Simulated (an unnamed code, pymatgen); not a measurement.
# What does ZnGa2Se3S look like in a diffractometer?

```cif
data_sample
_cell_length_a 3.82197
_cell_length_b 3.82197
_cell_length_c 37.80168
_cell_angle_alpha 90.0000
_cell_angle_beta 90.0000
_cell_angle_gamma 120.0000
_space_group_name_H-M_alt 'R3m'
_space_group_IT_number 160
loop_
_space_group_symop_operation_xyz
  'x,y,z'
  '-y,x-y,z'
  '-x+y,-x,z'
  '-y,-x,z'
  '-x+y,y,z'
  'x,x-y,z'
  'x+333333/1000000,y+666667/1000000,z+666667/1000000'
  '-y+333333/1000000,x-y+666667/1000000,z+666667/1000000'
  '-x+y+333333/1000000,-x+666667/1000000,z+666667/1000000'
  '-y+333333/1000000,-x+666667/1000000,z+666667/1000000'
  '-x+y+333333/1000000,y+666667/1000000,z+666667/1000000'
  'x+333333/1000000,x-y+666667/1000000,z+666667/1000000'
  'x+666667/1000000,y+333333/1000000,z+333333/1000000'
  '-y+666667/1000000,x-y+333333/1000000,z+333333/1000000'
  '-x+y+666667/1000000,-x+333333/1000000,z+333333/1000000'
  '-y+666667/1000000,-x+333333/1000000,z+333333/1000000'
  '-x+y+666667/1000000,y+333333/1000000,z+333333/1000000'
  'x+666667/1000000,x-y+333333/1000000,z+333333/1000000'
loop_
_atom_site_label
_atom_site_type_symbol
_atom_site_fract_x
_atom_site_fract_y
_atom_site_fract_z
_atom_site_occupancy
  Se1 Se 0.000000 0.000000 0.29377 1
  Se2 Se 0.666667 0.333333 0.03386 1
  Se3 Se 0.000000 0.000000 0.12525 1
  Ga1 Ga 0.000000 0.000000 0.23071 1
  Ga2 Ga 0.000000 0.000000 0.00026 1
  Zn1 Zn 0.666667 0.333333 0.10347 1
  S1 S 0.666667 0.333333 0.20783 1
```

The structure is made up (other elements in a known structure type) and was relaxed with DFT (r2SCAN) in that symmetry; it need not be stable.

Give the powder pattern for neutrons of λ = 1.622 Å, 2θ from 10° to 60° (lines of intensity 0.1 or more; isotropic B of 1.13 Å² (Se), 1.33 Å² (Ga), 1.18 Å² (Zn) and 1.26 Å² (S)).

```tsv
2θ (°)	d (Å)	I	hkl
14.792	6.3003	3.5	006
22.266	4.2002	29.8	009
28.477	3.2973	23.8	101
28.807	3.2603	52.5	012
29.837	3.1501	12.4	0 0 12
30.094	3.1239	24.9	104
31.028	3.0321	8.9	015
33.403	2.8220	42.1	107
34.814	2.7110	18.9	018
37.545	2.5201	3.8	0 0 15
38.013	2.4902	27.1	1 0 10
39.777	2.3840	15.9	0 1 11
43.585	2.1845	31.6	1 0 13
45.433	2.1001	2.5	0 0 18
45.613	2.0923	20.5	0 1 14
49.889	1.9230	7.3	1 0 16
50.224	1.9110	100.0	110
50.839	1.8894	4.7	113
52.129	1.8458	69.0	0 1 17
52.652	1.8287	1.8	116
53.556	1.8001	1.3	0 0 21
55.582	1.7394	28.5	119
56.797	1.7052	16.3	1 0 19
58.748	1.6534	5.6	021
58.933	1.6487	12.8	202
59.222	1.6413	1.4	0 1 20
59.521	1.6339	19.2	1 1 12
59.669	1.6302	6.3	024
```

The strongest lines are 110 at 50.22°, 0 1 17 at 52.13° and 012 at 28.81°. These are simulated lines (pymatgen; kinematic powder neutron diffraction, constant wavelength, bound coherent scattering lengths of natural elements, Lorentz factor 1/(sin² θ cos θ), nuclear scattering alone). In this Laue class inequivalent planes fall at the same angle; a line is named by one strong member, which may differ between radiations.

Intensity goes as |F|² × multiplicity × Lorentz factor, with F = Σ b exp(−B s²) × Σ exp 2πi(hx + ky + lz) over the elements, s = sin θ/λ (b in fm):

| hkl | s (Å⁻¹) | Se: b·T × phase sum | Ga: b·T × phase sum | Zn: b·T × phase sum | S: b·T × phase sum | abs F | m | L | I |
| --- | --- | --- | --- | --- | --- | --- | --- | --- | --- |
| 110 | 0.262 | 7.38 × (9.00) | 6.65 × (6.00) | 5.24 × (3.00) | 2.61 × (3.00) | 129.9 | 6 | 6.1 | 100.0 |
| 0 1 11 | 0.210 | 7.58 × (-2.63+2.18i) | 6.87 × (0.08-0.65i) | 5.39 × (-2.95+0.53i) | 2.69 × (-2.19-2.05i) | 42.3 | 6 | 9.2 | 15.9 |
| 104 | 0.160 | 7.74 × (-0.67-0.19i) | 7.04 × (5.65-1.38i) | 5.51 × (2.62+1.45i) | 2.76 × (-3.00+0.04i) | 40.9 | 6 | 15.4 | 24.9 |

For 110, |F| is 100 % of what all atoms in phase would give; for 104 it is 30 %.

What the underlying runs cost (ZnGa2Se3S), all on 4 threads of Arm Neoverse V1, shared host:

| program | run | level | atoms | k-mesh | cutoff | wall time |
| --- | --- | --- | --- | --- | --- | --- |
| pymatgen | neutron powder pattern | – | – | – | – | 1.7 s |
| unnamed code | cell relaxation | r2SCAN | 7 | 8×8×8 | 500 eV | 3.4 min |

[Logs are printed without paths, hosts, clocks, repeated set-up lines and the standing remarks that a program may print on its own settings, such as how far it seeks lower states.]

[A formula made up here can match a known compound.]
